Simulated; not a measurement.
**Offsets and T(E) for NaMgF3/KMgF3**

Wanted: offsets, T(E) and decay with thickness for NaMgF3/KMgF3. The lead is NaMgF3 perovskite(001) and the layer set into it KMgF3 perovskite(001), on a common net of side 3.93 Å (+0.0 % and -3.0 % against typed lattice constants near PBE's). Layer spacings come from each crystal relaxed along the normal on that net, and the joins take the mean spacing. The first steps treat the bulk crystals alone. r2SCAN has lattice constants of its own, so the true strain differs.

Main program and level: unnamed code; r2SCAN DFT, plane waves, PAW files, in the first sound run; inputs show where later runs differ.

Most raw output is cut from this account.

The structure was built from a prototype and need not be the compound's stable phase.

## 1. Starting point

It takes space group Pm-3m (No. 221, cubic). The conventional cell has a = 3.930 Å, b = 3.930 Å, c = 3.930 Å, α = 90.00°, β = 90.00°, γ = 90.00°. Nearest to F lie 2 Mg at 1.97 Å and 4 Na at 2.78 Å. Na has 12 F at 2.78 Å nearest. Nearest to Mg lie 6 F at 1.97 Å. Farther neighbours and most contacts between anions are not listed.

Structure file:

```cif
data_structure
_symmetry_space_group_name_H-M 'Pm-3m'
_symmetry_Int_Tables_number 221
_cell_length_a 3.9300
_cell_length_b 3.9300
_cell_length_c 3.9300
_cell_angle_alpha 90.000
_cell_angle_beta 90.000
_cell_angle_gamma 90.000
_cell_volume 60.70
loop_
_atom_site_label
_atom_site_type_symbol
_atom_site_symmetry_multiplicity
_atom_site_Wyckoff_symbol
_atom_site_fract_x
_atom_site_fract_y
_atom_site_fract_z
_atom_site_occupancy
F1 F 3 c 0.50000 0.50000 0.00000 1
Na1 Na 1 a 0.00000 0.00000 0.00000 1
Mg1 Mg 1 b 0.50000 0.50000 0.50000 1
```

## 2. Relaxing along the normal, strain 0, crystal NaMgF3 perovskite(001)

The crystal is held to the common net and relaxed along the normal.

input.yaml

```yaml
crystal:
  lattice:
    - [3.93, 0.0, 0.0]
    - [0.0, 3.93, 0.0]
    - [0.0, 0.0, 3.93]
  atoms:
    - { symbol: F, position: [0.5, 0.5, 0.0] }
    - { symbol: Na, position: [0.0, 0.0, 0.0] }
    - { symbol: F, position: [0.5, 0.0, 0.5] }
    - { symbol: F, position: [0.0, 0.5, 0.5] }
    - { symbol: Mg, position: [0.5, 0.5, 0.5] }
kpoints:
  mp_grid: { grid: [6, 6, 6] }
scf:
  occupations: { method: fixed }
  max_iter: 120
hamiltonian:
  xc: r2scan
output: {}
relax:
  f_tol: 0.01
  max_steps: 40
  cell: { fix: [a, b, angles] }
```

The run is started by

```bash
> dft run input.yaml --threads 4 --pin off --max-ram 20480MiB --backend cpu --events-out ev --progress --plain --runs-dir out
```

Run time: 10 s. Hardware: 4 threads of Arm Neoverse V1, shared host; peak memory 0.51 GiB; 34 s of CPU time.

Step by step:

```csv
step,energy less that of the first step (eV),largest force component (eV/Å),pressure (GPa),volume (Å³)
1,0.0000,0.0000,-2.41,60.70
2,-0.0037,0.0000,-2.11,60.43
3,-0.0080,0.0000,-1.21,59.70
4,-0.0080,0.0000,-1.28,59.76
5*,-0.0072,0.0000,-1.27,59.76
```

Relaxation steps marked * repeat the geometry before them on a plane-wave basis chosen anew for their cell, so energy and pressure can jump there.

```csv
cell as run,before,after,change
a (Å),3.930,3.930,+0.0 %
b (Å),3.930,3.930,+0.0 %
c (Å),3.930,3.869,-1.6 %
volume (Å³/atom),12.14,11.95,-1.6 %
```

Final coordinates:

```xyz
5
Lattice="3.9300 0.0000 0.0000 0.0000 3.9300 0.0000 0.0000 0.0000 3.8690" Properties=species:S:1:pos:R:3 pbc="T T T"
F     1.9650    1.9650    0.0000
Na    0.0000    0.0000    0.0000
F     1.9650    0.0000    1.9345
F     0.0000    1.9650    1.9345
Mg    1.9650    1.9650    1.9345
```

This step gave:

- free energy: -5852.8920 eV
- Fermi energy: 1.173 eV
- pressure: -1.270 GPa

The cell shrank by 1.6 % in volume.

## 3. Band edges, strain 0, crystal NaMgF3 perovskite(001)

The band edges of this cell are searched, off the mesh as well.

Edit input.yaml of step 2 so:

```diff
@@ -4,3 +4,3 @@
     - [0.0, 3.93, 0.0]
-    - [0.0, 0.0, 3.93]
+    - [0.0, 0.0, 3.8689823826]
   atoms:
@@ -13,2 +13,3 @@
   mp_grid: { grid: [6, 6, 6] }
+  band_path: { path: [VBM, CBM], npoints: 24 }
 scf:
@@ -18,6 +19,7 @@
   xc: r2scan
-output: {}
-relax:
-  f_tol: 0.01
-  max_steps: 40
-  cell: { fix: [a, b, angles] }
+output:
+  eigenvalues: true
+checkpoint:
+  write: NaMgF3.run
+  compress: false
+  write_wavefunctions: false
```

Wall time 6.7 s (4 threads); peak memory 0.46 GiB.

This step gave:

```
Fermi energy        : 1.172 eV
gap on the k-mesh   : 6.975 eV
gap on path         : 6.975 eV, by band count; negative where bands overlap
edge places on path : 0, 1.392 1/A along the path
```

The electronic bands at the labelled points (eV, zero at the Fermi level (highest filled level under fixed occupations); v1 is the highest filled band, c1 the lowest empty one):

```csv
point,v4,v3,v2,v1,c1
VBM,-1.16,-0.02,0.00,0.00,11.54
halfway,-1.37,-0.40,-0.39,-0.35,9.48
CBM,-0.66,-0.46,-0.45,-0.45,6.98
```

The searched edges give 6.98 eV, as on the mesh.

## 4. Relaxing along the normal, strain -0.0296, crystal KMgF3 perovskite(001)

System of this step: KMgF3. Symmetry: P4/mmm, No. 123, tetragonal system. The conventional cell has a = 3.930 Å, b = 3.930 Å, c = 4.134 Å, α = 90.00°, β = 90.00°, γ = 90.00°. Nearest to F lie 2 Mg at 2.07 Å and 4 K at 2.78 Å. Nearest to K lie 12 F at 2.78 to 2.85 Å. Nearest to F lie 2 Mg at 1.97 Å and 4 K at 2.85 Å. Mg has 6 F at 1.97 to 2.07 Å nearest. Farther neighbours and most contacts between anions are not listed.

input.yaml

```yaml
crystal:
  lattice:
    - [3.93, 0.0, 0.0]
    - [0.0, 3.93, 0.0]
    - [0.0, 0.0, 4.134]
  atoms:
    - { symbol: F, position: [0.5, 0.5, 0.0] }
    - { symbol: K, position: [0.0, 0.0, 0.0] }
    - { symbol: F, position: [0.5, 0.0, 0.5] }
    - { symbol: F, position: [0.0, 0.5, 0.5] }
    - { symbol: Mg, position: [0.5, 0.5, 0.5] }
kpoints:
  mp_grid: { grid: [6, 6, 6] }
scf:
  occupations: { method: fixed }
  max_iter: 120
hamiltonian:
  xc: r2scan
output: {}
relax:
  f_tol: 0.01
  max_steps: 40
  cell: { fix: [a, b, angles] }
```

Elapsed: 12 s, on 4 threads; peak memory 0.52 GiB.

Step by step:

```csv
step,energy less that of the first step (eV),largest force component (eV/Å),pressure (GPa),volume (Å³)
1,0.0000,0.0000,-0.62,63.85
2,-0.0131,0.0000,0.02,63.23
3,-0.0252,0.0000,1.84,61.69
4,-0.0254,0.0000,1.50,61.96
5,-0.0254,0.0000,1.53,61.94
6*,-0.0238,0.0000,1.55,61.94
```

Relaxation steps marked * repeat the geometry before them on a plane-wave basis chosen anew for their cell, so energy and pressure can jump there.

Forces are held to the 16 operations that the run works with; a distortion that breaks them can't arise in this run.

```csv
"conventional cell, symmetrised",before,after,change
a (Å),3.930,3.930,+0.0 %
b (Å),3.930,3.930,+0.0 %
c (Å),4.134,4.010,-3.0 %
volume (Å³/atom),12.77,12.39,-3.0 %
```

Final coordinates:

```cif
data_structure
_symmetry_space_group_name_H-M 'P 1'
_symmetry_Int_Tables_number 1
_cell_length_a 3.9300
_cell_length_b 3.9300
_cell_length_c 4.0101
_cell_angle_alpha 90.000
_cell_angle_beta 90.000
_cell_angle_gamma 90.000
_cell_volume 61.94
loop_
_atom_site_label
_atom_site_type_symbol
_atom_site_fract_x
_atom_site_fract_y
_atom_site_fract_z
_atom_site_occupancy
F1 F 0.50000 0.50000 0.00000 1
K2 K 0.00000 0.00000 0.00000 1
F3 F 0.50000 0.00000 0.50000 1
F4 F 0.00000 0.50000 0.50000 1
Mg5 Mg 0.50000 0.50000 0.50000 1
```

This step gave:

```yaml
free_energy: -5907.3278 eV
fermi_energy: 2.452 eV
pressure: 1.549 GPa
```

## 5. Band edges, strain -0.0296, crystal KMgF3 perovskite(001)

The band edges of the next crystal.

Edit input.yaml of step 4 so:

```diff
@@ -4,3 +4,3 @@
     - [0.0, 3.93, 0.0]
-    - [0.0, 0.0, 4.134]
+    - [0.0, 0.0, 4.010124574]
   atoms:
@@ -13,2 +13,3 @@
   mp_grid: { grid: [6, 6, 6] }
+  band_path: { path: [VBM, CBM], npoints: 24 }
 scf:
@@ -18,6 +19,7 @@
   xc: r2scan
-output: {}
-relax:
-  f_tol: 0.01
-  max_steps: 40
-  cell: { fix: [a, b, angles] }
+output:
+  eigenvalues: true
+checkpoint:
+  write: KMgF3.run
+  compress: false
+  write_wavefunctions: false
```

Run time: 6.5 s. Hardware: 4 threads; peak memory 0.46 GiB; 22 s of CPU time.

This step gave:

- gap on the k-mesh: 8.433 eV
- gap on path: 8.433 eV, by band count; negative where bands overlap
- edge places on path: 0, 1.375 1/A along the path

Electronic bands along the path, in eV, zero at the Fermi level (highest filled level under fixed occupations); # counts the bands kept:

```csv
point,#6,#7,#8,#9
VBM,-1.11,-0.02,-0.02,0.00
halfway,-1.25,-0.37,-0.36,-0.35
CBM,-0.65,-0.33,-0.32,-0.32
```

The searched edges give 8.43 eV, as on the mesh.

## 6. Transmission through the layer, stack NaMgF3 10 / KMgF3 2, barrier thickness 3.97 Å

This step: r2SCAN DFT, plane waves, PAW files; ballistic transmission by layer matching, the first crystal as both leads.

System of this step: NaMgF3 (10) / KMgF3 (2). The cell holds 30 atoms: 18 F, 6 Mg, 5 Na and 1 K. Cell: a = 3.930 Å, b = 3.930 Å, c = 23.355 Å, α = 90.0°, β = 90.0°, γ = 90.0°. Regions: 0: NaMgF3, 25 atoms (15 F, 5 Mg and 5 Na); 1: KMgF3, 5 atoms (3 F, 1 Mg and 1 K). The structure's axis is c.

The layer is set into the first crystal, whose middle serves as both leads. T(E) is solved over a window about the lead's gap, at the wavevectors (0, 0) and (0.5, 0.5).

input.yaml

```yaml
crystal:
  lattice:
    - [3.93, 0.0, 0.0]
    - [0.0, 3.93, 0.0]
    - [0.0, 0.0, 23.355036487]
  atoms:
    - { symbol: F, position: [0.5, 0.0, 0.0] }
    - { symbol: F, position: [0.0, 0.5, 0.0] }
    - { symbol: Mg, position: [0.5, 0.5, 0.0] }
    - { symbol: F, position: [0.5, 0.5, 0.0828297225] }
    - { symbol: Na, position: [0.0, 0.0, 0.0828297225] }
    - { symbol: F, position: [0.5, 0.0, 0.165659445] }
    - { symbol: F, position: [0.0, 0.5, 0.165659445] }
    - { symbol: Mg, position: [0.5, 0.5, 0.165659445] }
[... 18 atom lines left out ...]
    - { symbol: F, position: [0.0, 0.5, 0.8298080575] }
    - { symbol: Mg, position: [0.5, 0.5, 0.8298080575] }
    - { symbol: F, position: [0.5, 0.5, 0.915659445] }
    - { symbol: K, position: [0.0, 0.0, 0.915659445] }
kpoints:
  mp_grid: { grid: [6, 6, 1] }
scf:
  occupations: { method: fixed }
  max_iter: 120
hamiltonian:
  xc: r2scan
output:
  eigenvalues: true
  transmission:
    leads: [[10, 15]]
    kpoints: [[0.0, 0.0], [0.5, 0.5]]
    e_range: [-1.5, 9.0]
    de: 0.13
  write_potential: true
  write_density: true
  volumetric_format: npy
```

Elapsed: 53 s, on 4 threads; peak memory 2.2 GiB.

Numbers from this step:

- free energy: -35171.7810 eV
- Fermi energy: 1.390 eV
- gap on the k-mesh: 7.074 eV
- potential step in the lower lead: 4.2 meV
- slowest decay in the lead, at its filling level: 0.5547 Å⁻¹

One spin. Table of transmission, mean over the listed wavevectors by energy, zero at the highest filled level on the SCF mesh:

```csv
energy (eV),"transmission, mean over the listed wavevectors"
-1.50,1.26
-1.11,0.508
-0.72,2.76
-0.46,1.46
-0.07,0.958
0.06,0
0.32,0
0.71,0
0.97,0
1.36,0
1.75,0
2.14,0
2.40,0
2.79,0
3.18,0
3.57,0
3.83,0
4.22,0
4.61,0
5.00,0
5.26,0
5.65,0
6.04,0
6.43,0
6.69,0
7.08,0.0288
7.47,0.108
7.86,0.158
8.12,0.184
8.51,0.217
8.90,0.244
```

Lower lead, k parallel (0, 0); values up to 1.5 1/Å, a degenerate pair printed once or twice; energies at which all values exceed this have no row. Im kz of the slowest decaying states against energy, zero at the highest filled level on the SCF mesh:

```csv
energy (eV),decay 1 (Å⁻¹),decay 2 (Å⁻¹),decay 3 (Å⁻¹),decay 4 (Å⁻¹)
-1.500,0.315,0.698,0.925,-
-0.980,0.344,0.962,-,-
-0.460,0.426,0.987,1.16,-
0.060,0.326,0.545,0.670,1.00
0.450,0.409,0.667,0.755,1.01
0.970,0.479,0.777,0.826,1.02
1.490,0.522,0.856,0.872,1.03
2.010,0.549,0.903,0.917,1.03
2.530,0.561,0.924,0.964,1.03
3.050,0.563,0.938,1.00,1.03
3.440,0.558,0.945,1.02,1.03
3.960,0.542,0.949,1.02,1.05
4.480,0.515,0.950,1.01,1.08
5.000,0.478,0.947,1.00,1.09
5.520,0.425,0.941,0.995,1.11
6.040,0.353,0.932,0.984,1.12
6.560,0.244,0.920,0.972,1.13
6.950,0.0681,0.910,0.961,1.14
7.470,0.894,0.945,1.14,1.26
7.990,0.875,0.928,1.15,1.23
8.510,0.853,0.908,1.15,1.20
```

Lower lead, k parallel (0.5, 0.5); values up to 1.5 1/Å, a degenerate pair printed once or twice; energies at which all values exceed this have no row. Im kz of the slowest decaying states against energy, zero at the highest filled level on the SCF mesh:

```csv
energy (eV),decay 1 (Å⁻¹),decay 2 (Å⁻¹),decay 3 (Å⁻¹),decay 4 (Å⁻¹)
-1.500,0.799,1.27,-,-
-0.980,0.312,0.904,1.07,-
-0.460,0.559,0.966,1.31,1.41
0.060,0.160,0.705,0.839,1.01
0.450,0.451,0.787,1.03,1.29
0.970,0.651,0.871,1.05,1.44
1.490,0.796,0.936,1.06,1.42
2.010,0.918,0.986,1.06,1.39
2.530,1.02,1.03,1.07,1.37
3.050,1.05,1.06,1.14,1.35
3.440,1.06,1.07,1.24,1.34
3.960,1.05,1.08,1.33,1.38
4.480,1.04,1.09,1.31,-
5.000,1.02,1.09,1.30,1.47
5.520,1.00,1.09,1.29,1.34
6.040,0.984,1.09,1.25,1.28
6.560,0.960,1.08,1.18,1.26
6.950,0.941,1.07,1.13,1.25
7.470,0.913,1.06,1.07,1.24
7.990,0.881,1.01,1.04,1.23
8.510,0.845,0.949,1.02,1.21
```

At the listed wavevectors the lead's channels close after -0.07 eV and open again at +7.08 eV (grid energies). At +7.28 eV, 0.2 eV over the upper of these grid energies, the mean transmission is 0.074, and at -0.27 eV it is 0.99. In the worse lead the potential repeats within 4.2 meV, which the program lets pass.

## 7. Transmission through the layer, stack NaMgF3 10 / KMgF3 4, barrier thickness 7.99 Å

System of this step: NaMgF3 (10) / KMgF3 (4). The cell holds 35 atoms: 21 F, 7 Mg, 5 Na and 2 K. Cell: a = 3.930 Å, b = 3.930 Å, c = 27.365 Å, α = 90.0°, β = 90.0°, γ = 90.0°. Regions: 0: NaMgF3, 25 atoms (15 F, 5 Mg and 5 Na); 1: KMgF3, 10 atoms (6 F, 2 Mg and 2 K). The structure's axis is c.

A thicker layer on the same net, with the same lead.

input.yaml

```yaml
crystal:
  lattice:
    - [3.93, 0.0, 0.0]
    - [0.0, 3.93, 0.0]
    - [0.0, 0.0, 27.365161061]
  atoms:
    - { symbol: F, position: [0.5, 0.0, 0.0] }
    - { symbol: F, position: [0.0, 0.5, 0.0] }
    - { symbol: Mg, position: [0.5, 0.5, 0.0] }
    - { symbol: F, position: [0.5, 0.5, 0.0706917524] }
    - { symbol: Na, position: [0.0, 0.0, 0.0706917524] }
    - { symbol: F, position: [0.5, 0.0, 0.1413835049] }
    - { symbol: F, position: [0.0, 0.5, 0.1413835049] }
    - { symbol: Mg, position: [0.5, 0.5, 0.1413835049] }
[... 23 atom lines left out ...]
    - { symbol: F, position: [0.0, 0.5, 0.8547481954] }
    - { symbol: Mg, position: [0.5, 0.5, 0.8547481954] }
    - { symbol: F, position: [0.5, 0.5, 0.9280188143] }
    - { symbol: K, position: [0.0, 0.0, 0.9280188143] }
kpoints:
  mp_grid: { grid: [6, 6, 1] }
scf:
  occupations: { method: fixed }
  max_iter: 120
hamiltonian:
  xc: r2scan
output:
  eigenvalues: true
  transmission:
    leads: [[10, 15]]
    kpoints: [[0.0, 0.0], [0.5, 0.5]]
    e_range: [-1.5, 9.0]
    de: 0.13
  write_potential: true
  write_density: true
  volumetric_format: npy
  elf: true
```

The job ended after 71 s (4 threads; peak memory 2.7 GiB; 4.5 min of CPU time).

This step gave:

```
free energy                      : -41079.1087 eV
Fermi energy                     : 1.537 eV
gap on the k-mesh                : 7.100 eV
potential step in the lower lead : 4 meV
```

One spin. Transmission, mean over the listed wavevectors against energy, zero at the highest filled level on the SCF mesh:

```csv
energy (eV),"transmission, mean over the listed wavevectors"
-1.50,1.81
-1.11,0.498
-0.72,2.55
-0.46,2.25
-0.07,0.923
0.06,0
0.32,0
0.71,0
0.97,0
1.36,0
1.75,0
2.14,0
2.40,0
2.79,0
3.18,0
3.57,0
3.83,0
4.22,0
4.61,0
5.00,0
5.26,0
5.65,0
6.04,0
6.43,0
6.69,0
7.08,0.00105
7.47,0.00764
7.86,0.0206
8.12,0.0377
8.51,0.0955
8.90,0.250
```

Electrostatic potential energy in the ca plane at fractional y = 0.000, with atoms of F and Na and K within 0.2 Å of it. With pseudopotentials it is smooth inside the atoms' cores, unlike the true potential.

Ten even steps from '0' (-51 eV) to '9' (10 eV), each cell a mean:
```
99973027999999610489999985006899999720279999
99997678999999876899999998678999999876789999
99999999999999999999999999999999999999999999
47999999984589999999646999999995479999999745
14999999951259999998312799999962149999999412
25999999962279999999423899999973259999999522
79999999998899999999978999999998799999999988
99998889999999988899999999889999999988899999
99985258999999742689999986337999999852589999
99971006999998500279999983005899999710069999
```
Columns run along c (16.0 Å, from fractional 0.00 to 0.58 of the cell; values clipped at the 3rd and 97th percentile), rows up along a (3.9 Å). Atoms in or near the plane, at fractional coordinates: F at (0.00, 0.50), Na at (0.07, 0.00), F at (0.14, 0.50), Na at (0.21, 0.00), F at (0.28, 0.50), Na at (0.35, 0.00), F at (0.42, 0.50), Na at (0.49, 0.00), F at (0.57, 0.50).

ELF in the ca plane at fractional y = 0.000, with atoms of F and Na and K within 0.2 Å of it. It is the smooth field of the valence electrons, not physical close to the nuclei.

Ten even steps from '0' (0.00) to '9' (0.87), each cell a mean:
```
00003656500000156562000018988981000289899710
12100465101220025630011103999940010049998301
77630000025775100000367620266302676203652036
99972000168998510003799972000017999710000279
86884000279679610004886884000048868840000587
87983000269889610004887883000038878830000488
88851000047887300001688850022005888400220158
45410132003442002210144301699610343016985103
00001666300000046661000006999960000179999500
00004625510000164363000028977982000399789820
```
Columns run along c (16.0 Å, from fractional 0.42 to 1.00 of the cell), rows up along a (3.9 Å). Atoms in or near the plane, at fractional coordinates: F at (0.42, 0.50), Na at (0.49, 0.00), F at (0.57, 0.50), Na at (0.64, 0.00), F at (0.71, 0.50), K at (0.78, 0.00), F at (0.85, 0.50), K at (0.93, 0.00).

Valence density in the ca plane at fractional y = 0.000, with atoms of F and Na and K within 0.2 Å of it. It is the smooth field of the valence electrons, not physical close to the nuclei.

Ten steps, logarithmic in the rise over the least value, from '0' (0 e/Å³) to '9' (18 e/Å³), each cell a mean:
```
00027973000000489620000016885100000379730000
00002431000000134200000002431000000024300000
21000000012210000001222100000012210000000122
64200000146641000002565310000136642000002466
97310000268852000014797410000258963000003688
86300000258752000013687410000147862000002587
43100000124421000001343200000024431000001344
10000110001100011000111000110001100011100011
00015762000000267410000004763000000157520000
00038984000000599720000027996100000389840000
```
Columns run along c (16.0 Å, from fractional 0.00 to 0.58 of the cell), rows up along a (3.9 Å). Atoms in or near the plane, at fractional coordinates: F at (0.00, 0.50), Na at (0.07, 0.00), F at (0.14, 0.50), Na at (0.21, 0.00), F at (0.28, 0.50), Na at (0.35, 0.00), F at (0.42, 0.50), Na at (0.49, 0.00), F at (0.57, 0.50).

At the listed wavevectors the lead's channels close after -0.07 eV and open again at +7.08 eV (grid energies). At +7.28 eV, 0.2 eV over the upper of these grid energies, the mean transmission is 0.0040, and at -0.27 eV it is 1.00. In the worse lead the potential repeats within 4 meV, which the program lets pass.

(Part 1 of 2 ends here.)

[Logs are printed without paths, hosts, clocks, repeated set-up lines and the standing remarks that a program may print on its own settings, such as how far it seeks lower states.]

[Hosts, paths, dates, database ids (printed as entryN), source tags and the programs' standing remarks are cut or masked in the printed files.]
